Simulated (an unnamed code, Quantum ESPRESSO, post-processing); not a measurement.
# 3 layers of CaO(001) between Mo(100) leads: ballistic transmission, part 4 of 4

How well does the junction conduct in the ballistic limit? It is: 3 layers of CaO(001) between Mo(100) leads.

Quantum ESPRESSO 7.5; plane-wave DFT, PBEsol, GBRV ultrasoft pseudopotentials; cross-check by the unnamed code with PAW datasets.

So far. Step 3 (Transmission with pwcond.x): The run is unpolarised; a magnetic state was not tried, may lie lower and would change T. Step 3 (Transmission with pwcond.x): At no point does T exceed the number of channels.

**5. The same in the unnamed code**

A second code with its own PAW datasets, on the same atoms.

Level of this step: plane-wave DFT, PBEsol, unnamed-code PAW (unnamed code).

input.yaml

```yaml
crystal:
  lattice:
    - [3.16, 0.0, 0.0]
    - [0.0, 3.16, 0.0]
    - [0.0, 0.0, 41.2]
  atoms:
    - { symbol: Mo, position: [0.0, 0.0, 0.0] }
    - { symbol: Mo, position: [0.5, 0.5, 0.0383495146] }
    - { symbol: Mo, position: [0.0, 0.0, 0.0766990291] }
    - { symbol: Mo, position: [0.5, 0.5, 0.1150485437] }
    - { symbol: Mo, position: [0.0, 0.0, 0.1533980583] }
    - { symbol: Mo, position: [0.5, 0.5, 0.1917475728] }
    - { symbol: Mo, position: [0.0, 0.0, 0.2300970874] }
    - { symbol: Mo, position: [0.5, 0.5, 0.2684466019] }
    - { symbol: Mo, position: [0.0, 0.0, 0.3067961165] }
    - { symbol: Mo, position: [0.5, 0.5, 0.3451456311] }
    - { symbol: O, position: [0.5, 0.5, 0.4009708738] }
    - { symbol: Ca, position: [0.0, 0.0, 0.4009708738] }
    - { symbol: O, position: [0.0, 0.0, 0.4616504854] }
    - { symbol: Ca, position: [0.5, 0.5, 0.4616504854] }
    - { symbol: O, position: [0.5, 0.5, 0.5223300971] }
    - { symbol: Ca, position: [0.0, 0.0, 0.5223300971] }
    - { symbol: Mo, position: [0.5, 0.5, 0.5781553398] }
    - { symbol: Mo, position: [0.0, 0.0, 0.6165048544] }
    - { symbol: Mo, position: [0.5, 0.5, 0.6548543689] }
    - { symbol: Mo, position: [0.0, 0.0, 0.6932038835] }
    - { symbol: Mo, position: [0.5, 0.5, 0.7315533981] }
    - { symbol: Mo, position: [0.0, 0.0, 0.7699029126] }
    - { symbol: Mo, position: [0.5, 0.5, 0.8082524272] }
    - { symbol: Mo, position: [0.0, 0.0, 0.8466019417] }
    - { symbol: Mo, position: [0.5, 0.5, 0.8849514563] }
    - { symbol: Mo, position: [0.0, 0.0, 0.9233009709] }
    - { symbol: Mo, position: [0.5, 0.5, 0.9616504854] }
kpoints:
  mp_grid: { grid: [8, 8, 1] }
hamiltonian:
  xc: pbesol
scf:
  occupations: { method: fermi_dirac, width: 0.1 }
  convergence: { dr2_threshold: 1.0e-08 }
output:
  transmission: { leads: [[0, 2]], e_range: [-0.4, 0.4], de: 0.4, kmesh: [12, 12] }
  write_potential: true
  write_density: true
  volumetric_format: npy
```

Launch:

```sh
dft run input.yaml --threads 4 --pin off --max-ram 8192MiB --backend cpu --events-out ev --progress --plain --runs-dir out
```

Numbers of over 12 decimals in the logs are rounded to 6 here.

What it wrote:

```text
Engine: dft, aarch64-unknown-linux-gnu
Pseudopotentials: kind: paw
Pseudopotential: Mo, paw, valence charge 14, recommended cutoff 420 eV (normal), Mo.paw
Pseudopotential: O, paw, valence charge 6, recommended cutoff 420 eV (normal), O.paw
Pseudopotential: Ca, paw, valence charge 10, recommended cutoff 420 eV (normal), Ca.paw
Functional definition: PBEsol
  exchange = pbesol_x
  correlation = pbesol_c
Crystal: 27 atoms, lattice volume = 411.407 Å³
Basis set: ecut = 420 eV, 8113 PW (Γ)
Bands: 206, of which v1, the nominal top of the filled ones, is band 171 counted from 1 (170 counted from 0)
Symmetry: 16 space group operations
Space group: P4/mmm (ITA 123), of the structure as read, at distance tolerance 7.4e-5 Å
k-points: 15 of 64
Non-local potential: Mo, projectors of the file, l = 0: 3, l = 1: 2, l = 2: 2, l = 3: 1
Non-local potential: O, projectors of the file, l = 0: 2, l = 1: 2, l = 2: 1
Non-local potential: Ca, projectors of the file, l = 0: 3, l = 1: 2, l = 2: 2
PAW form: soft (Blöchl's): semilocal exchange-correlation on the pseudo side does not see the compensation charge
PAW frozen core: Mo, regenerated for the run's functional, and the local potential with it (the file was generated under x = pbe(κ = 0.804, μ = 0.219515), c = pbe(β = 0.066725))
PAW frozen core: O, regenerated for the run's functional, and the local potential with it (the file was generated under x = pbe(κ = 0.804, μ = 0.219515), c = pbe(β = 0.066725))
PAW frozen core: Ca, regenerated for the run's functional, and the local potential with it (the file was generated under x = pbe(κ = 0.804, μ = 0.219515), c = pbe(β = 0.066725))
PAW one-centre angular grid: Mo, 590 points (default); XC on 64 Gauss nodes
PAW one-centre angular grid: O, 110 points (default); XC on 64 Gauss nodes
PAW one-centre angular grid: Ca, 110 points (default); XC on 64 Gauss nodes
Initial density: superposition of atomic densities (neutral atoms: chi_scale 0, normalization atom), corrected by the library's trained network
Initial wavefunctions: pseudopotential atomic-orbital guess
Functional: x = pbesol(κ = 0.804, μ = 0.123457), c = pbesol(β = 0.046)
SCF iter   1: F=—  HF=-109918.076249 eV  |F-HF|=—  |Δ(HF+E_count)|=         —  Δρ=1.72e-2  dr2=8.21e1  ethr=1.77e-3  ⟨swp⟩=7.9  Hψ=11721  notcnv=0
preconditioner: auto → Kerker (q_TF=auto, 2.646 Å⁻¹)  [metal: Δε(μ)=0.007 eV  Ē_g=6.994 eV  σ=0.100 eV  W_gap=0.02  n_scr=126 (ndim 8)  ℏωp=23.7 eV  f_vac=0.000  D(μ)=14.30/eV (n_scr^D=116)]
SCF iter   2: F=—  HF=-109917.751153 eV  |F-HF|=—  |Δ(HF+E_count)|=   3.25e-1  Δρ=7.80e-3  dr2=2.85e1  ethr=1.77e-3  ⟨swp⟩=1.0  Hψ=3555  notcnv=0
SCF iter   3: F=—  HF=-109917.637271 eV  |F-HF|=—  |Δ(HF+E_count)|=   1.14e-1  Δρ=2.75e-3  dr2=4.88e-1  ethr=1.77e-3  ⟨swp⟩=1.0  Hψ=3090  notcnv=0
SCF iter   4: F=—  HF=-109917.627561 eV  |F-HF|=—  |Δ(HF+E_count)|=   9.71e-3  Δρ=1.23e-3  dr2=3.80e-1  ethr=1.43e-4  ⟨swp⟩=1.8  Hψ=3751  notcnv=0
SCF iter   5: F=—  HF=-109917.618696 eV  |F-HF|=—  |Δ(HF+E_count)|=   8.87e-3  Δρ=7.31e-4  dr2=2.00e-1  ethr=1.11e-4  ⟨swp⟩=1.1  Hψ=3091  notcnv=0
SCF iter   6: F=—  HF=-109917.612489 eV  |F-HF|=—  |Δ(HF+E_count)|=   6.21e-3  Δρ=8.19e-4  dr2=4.78e-2  ethr=5.85e-5  ⟨swp⟩=1.6  Hψ=3176  notcnv=0
SCF iter   7: F=—  HF=-109917.610374 eV  |F-HF|=—  |Δ(HF+E_count)|=   2.11e-3  Δρ=5.33e-4  dr2=9.49e-3  ethr=1.40e-5  ⟨swp⟩=2.0  Hψ=3915  notcnv=0
SCF iter   8: F=—  HF=-109917.609244 eV  |F-HF|=—  |Δ(HF+E_count)|=   1.13e-3  Δρ=2.66e-4  dr2=1.85e-2  ethr=2.77e-6  ⟨swp⟩=2.0  Hψ=4161  notcnv=0
SCF iter   9: F=—  HF=-109917.608862 eV  |F-HF|=—  |Δ(HF+E_count)|=   3.82e-4  Δρ=1.40e-4  dr2=1.50e-3  ethr=2.77e-6  ⟨swp⟩=1.7  Hψ=3363  notcnv=0
SCF iter  10: F=—  HF=-109917.608728 eV  |F-HF|=—  |Δ(HF+E_count)|=   1.34e-4  Δρ=3.94e-5  dr2=7.13e-5  ethr=4.38e-7  ⟨swp⟩=2.0  Hψ=3947  notcnv=0
SCF iter  11: F=—  HF=-109917.608699 eV  |F-HF|=—  |Δ(HF+E_count)|=   2.91e-5  Δρ=1.17e-5  dr2=1.70e-6  ethr=2.09e-8  ⟨swp⟩=2.0  Hψ=4335  notcnv=0
SCF iter  12: F=—  HF=-109917.609611 eV  |F-HF|=—  |Δ(HF+E_count)|=   9.12e-4  Δρ=3.74e-6  dr2=7.66e-8  ethr=4.98e-10  ⟨swp⟩=2.0  Hψ=4397  notcnv=0
SCF iter  13: F=—  HF=-109917.609611 eV  |F-HF|=—  |Δ(HF+E_count)|=   9.15e-9  Δρ=2.50e-6  dr2=3.50e-8  ethr=2.24e-11  ⟨swp⟩=2.0  Hψ=4387  notcnv=0
SCF iter  14: F=-109917.609611 eV  HF=-109917.609611 eV  |F-HF|=7.13e-9  |Δ(HF+E_count)|=   4.55e-9  Δρ=6.98e-7  dr2=8.16e-9  ethr=2.92e-12  ⟨swp⟩=2.3  Hψ=8081  notcnv=0
SCF 1 converged in 14 iterations: F = -109917.609611 eV  dr2 = 8.16e-9
  greatest PAW one-centre occupation: 0.999 electrons in one spin orbital (limit 2), on the Mo atom at site 17 (counted from 0), in its partial waves of l = 0
transmission: 226 of 2240 steps passed
transmission: 448 of 2240 steps passed
[...]
transmission: 2240 of 2240 steps passed
SCF converged after 14 iterations
Free energy (F): -109917.609611 eV
Harris-Foulkes:  -109917.609611 eV  (|F-HF|=7.13e-9)
Internal energy: -109917.037356 eV  (E = F + TS)
E sigma→0 (E₀):  -109917.323484 eV
Entropy (-TS):   -0.572255 eV (-21.195 meV/atom)
Fermi energy:    18.708246 eV
--- Per-component energies (eV) ---
  E_band       = -1711.307660
  E_kinetic    = 10619.995498
  E_local      = -39107.390237  (includes V_loc(G=0)·N_el)
  E_nonlocal   = 3374.685249
  E_hartree    = 16170.721451
  E_xc         = -4458.559296
  E_vxc        = -5592.270601  (∫ρ·V_xc dr)
  E_paw        = -68986.444236  (= ΣΔE_a)
  E_vpaw       = -3347.766894  (= ΣTr[D̂ρ^β])
  E_aug_tail   = 0.008151  (compensation charges beyond the density's cutoff)
  E_ewald      = -27534.911470
  E_core_change = 4.857533  (= ΣΔE_core)
  E_smearing   = -0.572255  (= −TS)
  E_closure    = -0.000000  (closes the sum)
  Σ components = -109917.609611   (vs F -109917.609611, Δ=0.00e0)
--- Band table (eV; the first three rows and the last of 15) ---
  k-point 0: bands = [... 167 lower, 18.0828, 18.1590, 18.1722, 18.3199, 18.3199, 18.4360, 18.6114, 18.6114, ... 31 higher]
  k-point 1: bands = [... 167 lower, 18.3862, 18.4252, 18.5843, 18.5905, 18.6949, 18.6981, 18.7187, 18.7614, ... 31 higher]
  k-point 2: bands = [... 167 lower, 18.2345, 18.2912, 18.6412, 18.6729, 18.8822, 18.9508, 18.9510, 19.0581, ... 31 higher]
  k-point 14: bands = [... 167 lower, 19.9831, 19.9831, 19.9856, 19.9856, 20.3917, 20.3967, 20.4434, 20.4521, ... 31 higher]
--- Transmission ---
  basis      : 89 plane waves across, 80 finite elements along
  points     : 28, standing for a mesh of 12 x 12
  energies   : 3 from -0.400000 to 0.400000 eV about the Fermi level, 0.400000 eV apart; the leads are filled to 0.000000 eV, and channels, transmission and decay are at 0.000000 eV
  crystal 0  : Mo2, at the sites [0, 2], period 3.1600 Å, over 33.18 Å; its Hamiltonian steps by up to 3.4 meV
    offset         : up to 0.0000 Å between an atom of the period and one for which it stands
    channels       : 1.486111e0 a spin
    conductance    : none, the energies end too early or step too widely for 300 K: set another output.transmission.e_range or a lower de, or, where they end at an eighth of basis.ecutwfc, a higher one
    slowest decay  : 0.0814 /Å at (0.2500, 0.2500)
  junction   : crystal 0 to crystal 0, -1.49 to 36.55 Å
    transmission   : 9.514762e-3 a spin
    conductance    : none, the energies end too early or step too widely for 300 K: set another output.transmission.e_range or a lower de, or, where they end at an eighth of basis.ecutwfc, a higher one
```

It took 52 s on 4 threads of Arm Neoverse V2, shared host; peak memory 2.2 GiB; 3.1 min of CPU time.

Numbers from this step:

- free energy: -109917.6096 eV
- energy at zero smearing: -109917.3235 eV
- smearing term TS: 0.5723 eV
- Fermi energy: 18.71 eV
- symmetry operations: 16
- transmission at the Fermi level, one spin: 0.009515
- step of the lead's Hamiltonian over a period: 3.4 meV

Per spin; mean over the k mesh across the current. The transmission, zone mean by energy, zero at the Fermi level:

| energy (eV) | transmission, zone mean |
| --- | --- |
| -0.400 | 0.00368 |
| 0.000 | 0.00951 |
| 0.400 | 0.00610 |

Per spin; mean over the k mesh across the current. Table of open channels, zone mean by energy, zero at the Fermi level:

```
energy (eV)  open channels, zone mean
     -0.400                      1.46
      0.000                      1.49
      0.400                      2.26
```

The unnamed code finds T = 0.00951 against pwcond's 0.0105.

**6. All levels side by side**

All levels:

```csv
step,T at the Fermi level (per spin),conductance (G0),r.m.s. T(E) from the first,CPU time of the step (s),peak memory (GiB)
unnamed code,0.009515,-,0,187.6,2.233
pwcond,0.01045,0.01045,6.26e-4,-,-
"pwcond, changed setting",0.00681,0.00681,0.01493,-,-
```

Per spin; mean over the k mesh across the current. The transmission, zone mean by energy, zero at the Fermi level:

```csv
energy (eV),unnamed code,pwcond,"pwcond, changed setting"
-0.400,0.00368,0.00409,0.0294
0.000,0.00951,0.0105,0.00681
0.400,0.00610,0.00646,0.00654
```

**7. The arithmetic**

The Landauer sum over the mesh, Σ w T = 0.0278 × 0.263 + 0.0278 × 0.0636 + 0.0069 × 0.106 + … = 0.01045.

G = 0.0105 × 77.48 µS = 0.81 µS a cell. Times the area of 9.986 Å², the resistance-area product is A/G = 123 fΩ m², the leads' contact resistance included.

**8. Outcome**

| Quantity | Value |
| --- | --- |
| conductance from T at the Fermi level, a cell (G₀ = 2e²/h) | 0.0105 G₀ |
| conductance per area | 8.11 S/μm² |
| lead channels per spin | 1.49 |
| the same conductance by the unnamed code | 0.00951 G₀ |

In words: The junction conducts 0.0105 G₀ a cell at the Fermi level (PBEsol, GBRV ultrasoft). At the Fermi level the junction passes 0.70 % of what the leads offer, the tunnelling regime. At the Fermi level pwcond and the unnamed code differ by 9.8 %. Points with over 2.5 times the mean carry 94 % of T, so the mean leans on few points, and the mesh was not tested. Over -0.4 to 0.4 eV, T lies between 0.0041 and 0.010 per spin. The geometry is as built, not relaxed, and the leads are short. A semilocal barrier gap is too small, so real barriers mostly pass less. The runs have no spin polarisation, although Mo can carry a moment.

[Logs are printed without paths, hosts, clocks, repeated set-up lines and the standing remarks that a program may print on its own settings, such as how far it seeks lower states.]

[Hosts, paths, dates, database ids (printed as entryN), source tags and the programs' standing remarks are cut or masked in the printed files.]

[Maps of the electrostatic potential energy from the unnamed code leave out the sawtooth potential of an applied field or a dipole correction, so their vacuum need not be flat; planar profiles and work functions include it.]
